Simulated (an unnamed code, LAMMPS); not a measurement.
# Glassy 64SiO2-25B2O3-6MgO-6Na2O (mol %) (124 atoms): a short ab initio trajectory, part 3 of 3

Aim: follow glassy 64SiO2-25B2O3-6MgO-6Na2O (mol %) (124 atoms) for a short time with forces from DFT, then look at structure and electrons in the last frame.

unnamed code; Kohn-Sham DFT, LDA, PAW (set soft_2), plane waves.

The cell: 23 Si, 18 B, 2 Mg, 4 Na and 77 O. The quench rate of 50 K/ps far exceeds what a furnace or splat quench reaches. The network of bonds at the start is that of the classical potential that made the cell. The Brillouin zone is sampled at Γ only, in a cell whose shortest periodic width is 12 Å.

So far, density (g/cm³): step 5 (local order late in the run) 2.35.

**6. Single point at the last frame**

The last frame is solved once more, with the analyses that the dynamics left out.

Contents of input.yaml:

```yaml
crystal:
  lattice:
    - [11.6129, 0.0, 0.0]
    - [0.0, 11.6129, 0.0]
    - [0.0, 0.0, 11.6129]
  atoms:
    - { symbol: Si, position: [0.6751, 0.38602, 0.45823] }
    - { symbol: Si, position: [0.08469, 0.84216, 0.86764] }
    - { symbol: Si, position: [0.88561, 0.42888, 0.21228] }
    - { symbol: Si, position: [0.01607, 0.68909, 0.04455] }
    - { symbol: Si, position: [0.43937, 0.72536, 0.45796] }
    - { symbol: Si, position: [0.67824, 0.82913, 0.88167] }
    - { symbol: Si, position: [0.50399, 0.70027, 0.77136] }
    - { symbol: Si, position: [0.0902, 0.50508, 0.58064] }
    - { symbol: Si, position: [0.32924, 0.41847, 0.87902] }
    - { symbol: Si, position: [0.03172, 0.09188, 0.5433] }
    - { symbol: Si, position: [0.4285, 0.36712, 0.13305] }
    - { symbol: Si, position: [0.18342, 0.78148, 0.35238] }
    - { symbol: Si, position: [0.08207, 0.3457, 0.7994] }
    - { symbol: Si, position: [0.40089, 0.07379, 0.77123] }
    - { symbol: Si, position: [0.82759, 0.6703, 0.23364] }
    - { symbol: Si, position: [0.82073, 0.21464, 0.61375] }
    - { symbol: Si, position: [0.24684, 0.9787, 0.18522] }
    - { symbol: Si, position: [0.2439, 0.63933, 0.77322] }
    - { symbol: Si, position: [0.48552, 0.02527, 0.31159] }
    - { symbol: Si, position: [0.10928, 0.519, 0.32286] }
    - { symbol: Si, position: [0.85108, 0.60364, 0.48316] }
    - { symbol: Si, position: [0.57675, 0.78879, 0.23111] }
    - { symbol: Si, position: [0.51868, 0.93666, 0.5641] }
    - { symbol: B, position: [0.75137, 0.97498, 0.62562] }
    - { symbol: B, position: [0.9236, 0.35429, 0.96767] }
    - { symbol: B, position: [0.87733, 0.95717, 0.8605] }
    - { symbol: B, position: [0.8811, 0.99349, 0.21083] }
    - { symbol: B, position: [0.518, 0.29612, 0.80139] }
    - { symbol: B, position: [0.74903, 0.32336, 0.82743] }
    - { symbol: B, position: [0.50158, 0.77419, 0.99983] }
    - { symbol: B, position: [0.34467, 0.93626, 0.97734] }
    - { symbol: B, position: [0.52892, 0.54622, 0.58462] }
    [... 86 atom lines left out ...]
    - { symbol: O, position: [0.27689, 0.54884, 0.87315] }
    - { symbol: O, position: [0.95124, 0.92681, 0.28673] }
    - { symbol: O, position: [0.45006, 0.49677, 0.16161] }
    - { symbol: O, position: [0.51122, 0.7311, 0.12042] }
    - { symbol: O, position: [0.06052, 0.39524, 0.67023] }
    - { symbol: O, position: [0.1615, 0.26347, 0.31343] }
kpoints:
  mp_grid: { grid: [1, 1, 1] }
hamiltonian:
  xc: lda
scf:
  occupations: { method: fixed }
output:
  forces: true
  stress: true
  populations: true
  dos:
    method: { smearing: { sigma: 0.1 } }
    de: 0.1
    projected: { site_lists: { B: [B], Mg: [Mg], Na: [Na], O: [O], Si: [Si] } }
  eigenvalues: true
  write_density: true
  write_potential: true
  volumetric_format: npy
  elf: true
```

Launch:

```bash
$ dft run input.yaml --threads 4 --pin off --max-ram 8192MiB --backend cpu --events-out ev --progress --plain --runs-dir out
```

Output:

```text
[...]
Crystal: 124 atoms, lattice volume = 1566.109 Å³
Basis set: ecut = 420 eV, 30647 PW (Γ)
Bands: 456, of which v1, the nominal top of the filled ones, is band 332 counted from 1 (331 counted from 0)
Symmetry: 1 space group operations
[...]
k-points: 1
[...]
SCF iter   1: F=—  HF=-69242.046018 eV  |F-HF|=—  |Δ(HF+E_count)|=         —  Δρ=1.33e-2  dr2=2.48e0  ethr=1.77e-3  ⟨swp⟩=5.0  Hψ=1741  notcnv=0  defer=122
[...]
SCF iter  11: F=-69241.284959 eV  HF=-69241.284959 eV  |F-HF|=2.76e-8  |Δ(HF+E_count)|=   5.68e-8  Δρ=6.09e-7  dr2=1.03e-8  ethr=1.51e-11  ⟨swp⟩=8.0  Hψ=2576  notcnv=0
SCF 1 converged in 11 iterations: F = -69241.284959 eV  dr2 = 1.03e-8
[...]
SCF converged after 11 iterations
Free energy (F): -69241.284959 eV
[...]
Internal energy: -69241.284959 eV  (E = F + TS)
E sigma→0 (E₀):  -69241.284959 eV
Fermi energy:    2.794953 eV
[...]
--- Forces (eV/Å), atoms counted from 1 ---
  atom   1  Si     1.99095906     0.34829515     0.22535575
  atom   2  Si     0.38914436     0.46606271     1.09498696
  atom   3  Si    -1.85940470     2.99005269    -2.71792440
  atom   4  Si     1.41981825     1.39822070    -1.24150118
  atom   5  Si    -2.52070465     0.86878518     1.43780280
  atom   6  Si    -0.95001381     0.38336294    -0.08305713
  atom   7  Si    -1.38174289    -1.19007275     1.10310155
  atom   8  Si    -0.44254853    -0.04201322     2.89641540
  atom   9  Si    -0.34094581    -1.73560218    -0.51989459
  atom  10  Si     0.98801633    -0.55165373    -1.32714471
  atom  11  Si    -0.03649505    -1.01133337    -0.58028214
  atom  12  Si     1.25380797     0.00641837     0.46634974
  atom  13  Si     0.47305986    -1.61673411    -1.67223705
  atom  14  Si    -0.83283131     0.15626686     0.98291817
[...]
atom 123  O      0.53433812     0.68090979    -0.61410884
  atom 124  O     -0.38737927    -1.89329526     0.96814611
  max |Σ_I F_I| component: 9.20e-5 eV/Å
--- Stress (GPa, compression-positive) ---
       -3.293696       1.436152      -1.107660
        1.436152      -3.805854       0.024334
       -1.107660       0.024334      -3.685081
  P = ⅓ Tr σ = -3.5949 GPa (-35.949 kbar)
--- Band table (eV) ---
[...]
--- Löwdin populations: 124 sites ---
  site symbol       q [e]
     0     Si      2.2793
     1     Si      2.2653
     2     Si      2.2853
[...]
123      O      6.4092
  spilling = 0.011264 (of n_electrons = 664.000000)
```

Wall time 39 s (4 threads of Arm Neoverse V2, shared host); peak memory 2.2 GiB; 2.5 min of CPU time.

Numbers from this run:

```yaml
free_energy: -69241.2850 eV
free_energy_per_atom: -558.3975 eV/atom
scf_cycles: 11
pressure: -3.595 GPa
r_m_s_force_component: 0.8886 eV/Å
longest_force: 4.674 eV/Å
fermi_energy: 2.795 eV
spacing_of_highest_filled_and_lowest_empty_level: 3.86 eV
spilling_of_the_projection: 0.01126
```

Neighbours are counted within 2.08 Å (O-Si), 1.83 Å (O-B), 2.73 Å (O-Na), 2.58 Å (O-Mg), the cutoffs taken from the dynamics.

Length of the force by element and coordination:

```tsv
element	coordination	atoms	mean length of the force (eV/Å)	spread	least	most
B	all	18	1.70	0.87	0.686	4.67
B	3	14	1.67	0.914	0.908	4.67
B	4	4	1.80	0.685	0.686	2.54
Mg	all	2	0.475	0.0262	0.449	0.502
Mg	4	1	0.449	0	0.449	0.449
Mg	5	1	0.502	0	0.502	0.502
Na	all	4	0.657	0.332	0.318	1.18
Na	3	1	1.18	0	1.18	1.18
Na	4	3	0.485	0.167	0.318	0.714
O	all	77	1.12	0.649	0.192	3.69
O	2	60	1.13	0.672	0.192	3.69
O	3	14	1.16	0.593	0.276	2.34
O	4	3	0.947	0.343	0.546	1.38
Si	all	23	1.87	0.816	0.853	4.45
```

Löwdin charges by element and coordination (they lack the spilled electrons, 0.060 e an atom on average):

```tsv
element	coordination	atoms	mean charge (e)	spread	least	most
B	all	18	0.596	0.0438	0.490	0.645
B	3	14	0.611	0.0323	0.518	0.645
B	4	4	0.541	0.0336	0.490	0.579
Mg	all	2	1.65	0.0053	1.65	1.66
Mg	4	1	1.66	0	1.66	1.66
Mg	5	1	1.65	0	1.65	1.65
Na	all	4	0.815	0.0139	0.794	0.832
Na	3	1	0.821	0	0.821	0.821
Na	4	3	0.814	0.0156	0.794	0.832
O	all	77	-0.642	0.141	-0.990	-0.311
O	2	60	-0.629	0.133	-0.775	-0.311
O	3	14	-0.665	0.155	-0.980	-0.412
O	4	3	-0.790	0.143	-0.990	-0.660
Si	all	23	1.72	0.0316	1.61	1.77
```

Density of states as counts of states in windows of 1 eV (from the Fermi level), total and the larger projections:

```tsv
from (eV)	to (eV)	total	O p	Si p	B p
-10	-9	19.4	13.3	0.7	0.7
-9	-8	24.2	16.9	1.4	1.6
-8	-7	41.0	29.6	4.4	4.1
-7	-6	41.8	31.0	5.3	3.8
-6	-5	29.0	21.6	2.1	3.6
-5	-4	48.9	40.0	2.6	2.9
-4	-3	71.2	63.4	2.5	1.6
-3	-2	85.5	79.5	1.7	1.2
-2	-1	70.1	67.1	0.7	0.5
-1	0	17.4	16.5	0.2	0.2
0	1	2.0	2.0	0.0	0.0
1	3	0.0	0.0	0.0	0.0
3	4	1.9	0.1	0.1	0.1
4	5	2.2	0.2	0.2	0.4
```

With fixed occupations the program's Fermi level is the highest filled level; weight inside the gap is the broadening of levels at its edges.

Between -26 and -10 eV lie 189 more states.

The levels nearest the highest filled one (over half full), pooled over k-points and spins:

```tsv
level less the highest filled one (eV)	occupation
-0.774	2
-0.625	2
-0.536	2
-0.227	2
-0.0725	2
0	2
3.86	0
4.66	0
5.13	0
5.16	0
5.33	0
5.36	0
```

Valence density in the ab plane at fractional z = 0.323, with atoms of Si and B and Na and O within 0.2 Å of it. It is the smooth field of the valence electrons, not physical close to the nuclei.

Ten steps, logarithmic in the rise over the least value, from '0' (0 e/Å³) to '9' (13 e/Å³), each cell a mean:
```
321000000012222222221000000012455
421000000000011122221000000013576
321111221100000011221000000012455
111222332100000011111000000001222
001122232210001234321100000000000
001222222110001467642111100111100
002355421110002467642111111344320
013687531000001244421000112467531
013687521000000011100000012456531
113455310000000000000000001233211
332222210000000000000000001111123
643112211014651000000000001001356
543223221148984000000000000011356
321122211037973000012211000111223
100011110012320000246642101221111
000123211001000001368863112443200
001357641001000001357642113453200
001478752000000011234321012332100
001367642000000134432211111111000
001244421000001368753111111110000
001233321000001468752101000001100
001233310001112345531000000001100
000122110012222123210000000000000
100011000123332111210000000001122
```
Columns run along a (11.6 Å), rows up along b (11.6 Å). Atoms in or near the plane, at fractional coordinates: Si at (0.49, 0.03), Si at (0.11, 0.52), B at (0.16, 0.15), Na at (0.37, 0.46), O at (0.14, 0.66), O at (0.53, 0.16), O at (0.62, 0.34), O at (0.16, 0.26).

Electrostatic potential energy in the ab plane at fractional z = 0.323, with atoms of Si and B and Na and O within 0.2 Å of it. With pseudopotentials it is smooth inside the atoms' cores, unlike the true potential.

Values in eV, 13 rows by 16 columns, each cell a mean:
```
  1   7   7   6   7   8   4 -13  -9   5   9   9   9   8   0 -20
  4   6   1   0   6   8   8   7   6   6   7   9  10   9   5  -7
  8   1 -31 -35  -1   8   8   5  -6  -1   5   8   9   8   9   9
  9   0 -24 -16   3   7   7  -2 -30  -2   7   8   5  -1  -3   9
  8 -13 -37   0   7   7   7   8   7   8   9   8   3  -9 -17   7
 -1 -27 -24   3   6   5   5   7   9   9   9   9   8   6   7   6
-16 -37 -31   1   4 -18 -23   4   8   9   9   9   9   7   5 -17
  5   1   3   7   5 -13 -18   4   8   5   2   8   8   6   5   5
  9   8   0   5   8   8   7   8   8 -20 -31   6   8  -2   5   9
  9   3 -36 -15   9  10  10   9   6  -4  -2   8   7   4   8   9
  8  -1 -31 -10   7   9  10   3 -29  -9   6   8   7   5   8   9
  8  -1 -26  -9   6   8   5  -9 -26  -1   9  10   9   8   9   9
  8   7   6   6   7   7  -4 -41 -36   1   9  10   9   8   8   8
```
Columns run along a (11.6 Å; values clipped at the 3rd and 97th percentile), rows up along b (11.6 Å). Atoms in or near the plane, at fractional coordinates: Si at (0.49, 0.03), Si at (0.11, 0.52), B at (0.16, 0.15), Na at (0.37, 0.46), O at (0.14, 0.66), O at (0.53, 0.16), O at (0.62, 0.34), O at (0.16, 0.26).

Mean Löwdin charges: B +0.60, Mg +1.65, Na +0.82, O -0.64, Si +1.72 e (they miss 1.1 % of the electrons, so they add up to more than the cell's charge).

The surroundings of O105, which has 3 bonded neighbours where the commonest count for O is 2, nearest first, numbered as they follow in the input and with coordinates relative to it.

```tsv
atom	x	y	z	distance (Å)	bonds	Löwdin charge (e)	Fx	Fy	Fz (eV/Å)
O105	0.00	0.00	0.00	0.00	3	-0.79	1.70	0.09	0.40
Si3	1.19	-1.21	0.18	1.71	4	1.71	-1.86	2.99	-2.72
Si15	0.51	1.59	0.43	1.73	4	1.73	-1.26	-1.00	-1.13
Na45	-2.06	0.06	-1.16	2.37	3	0.82	1.03	0.47	-0.34
O57	2.30	-0.48	1.00	2.55	2	-0.76	0.74	0.10	0.97
O87	-0.88	2.41	0.28	2.59	2	-0.75	0.31	0.08	0.53
O70	1.57	2.06	-0.69	2.68	2	-0.75	-0.56	0.13	1.35
O78	1.74	-1.59	-1.32	2.70	3	-0.66	0.45	0.66	0.08
O55	1.14	1.57	1.90	2.71	2	-0.76	-0.20	0.25	0.65
O71	0.73	-2.51	0.83	2.74	2	-0.57	-0.42	-3.22	0.65
```

The column of bonds counts only the pairs O-Si within 2.08 Å, O-B within 1.83 Å, O-Na within 2.73 Å, O-Mg within 2.58 Å; other neighbours, such as metal atoms beside each other in a compound, aren't counted, and periodic images can show an atom twice.

**7. Outcome**

| Item | Value |
| --- | --- |
| mean temperature, second half | 342.4 K |
| temperature swing, second half | 16.77 K |
| free energy per atom | -558.3975 eV/atom |
| pressure | -3.595 GPa |
| r.m.s. force component | 0.8886 eV/Å |
| gap (highest filled to lowest empty level) | 3.86 eV |
| wall time of the 3 DFT runs | 39 min |

In words: Over the second half of 180 fs the temperature averages 342 K with swings of 17 K r.m.s. The count of bonds goes from 175 in the first frame to 174 in the last, by one set of cutoffs: 8 pairs passed out of them and 7 came within. The run spans 0.18 ps, too short for its means to be equilibrium values. Counting bonds as in the table, 78 % of B atoms have 3, 50 % of Mg atoms have 4 and as many 5, 75 % of Na atoms have 4 and 78 % of O atoms have 2 bonded neighbours. 95 % of the oxygens bridge two formers (Si and B) and 5 % are non-bridging. Between filled and empty levels lie 3.86 eV (at Γ alone); a local or semilocal functional tends to put such gaps too low. In a disordered cell it changes from sample to sample, and tail or defect levels can set it.

What to keep in mind: The starting topology of bonds comes from the classical model; in DFT 8 of its 175 bonded pairs passed out of the cutoffs and 7 came within them. The pressure of -3.6 GPa is that of one thermal frame at a volume set beforehand, without the kinetic term.

[Logs are printed without paths, hosts, clocks, repeated set-up lines and the standing remarks that a program may print on its own settings, such as how far it seeks lower states.]

[Hosts, paths, dates, database ids (printed as entryN), source tags and the programs' standing remarks are cut or masked in the printed files.]
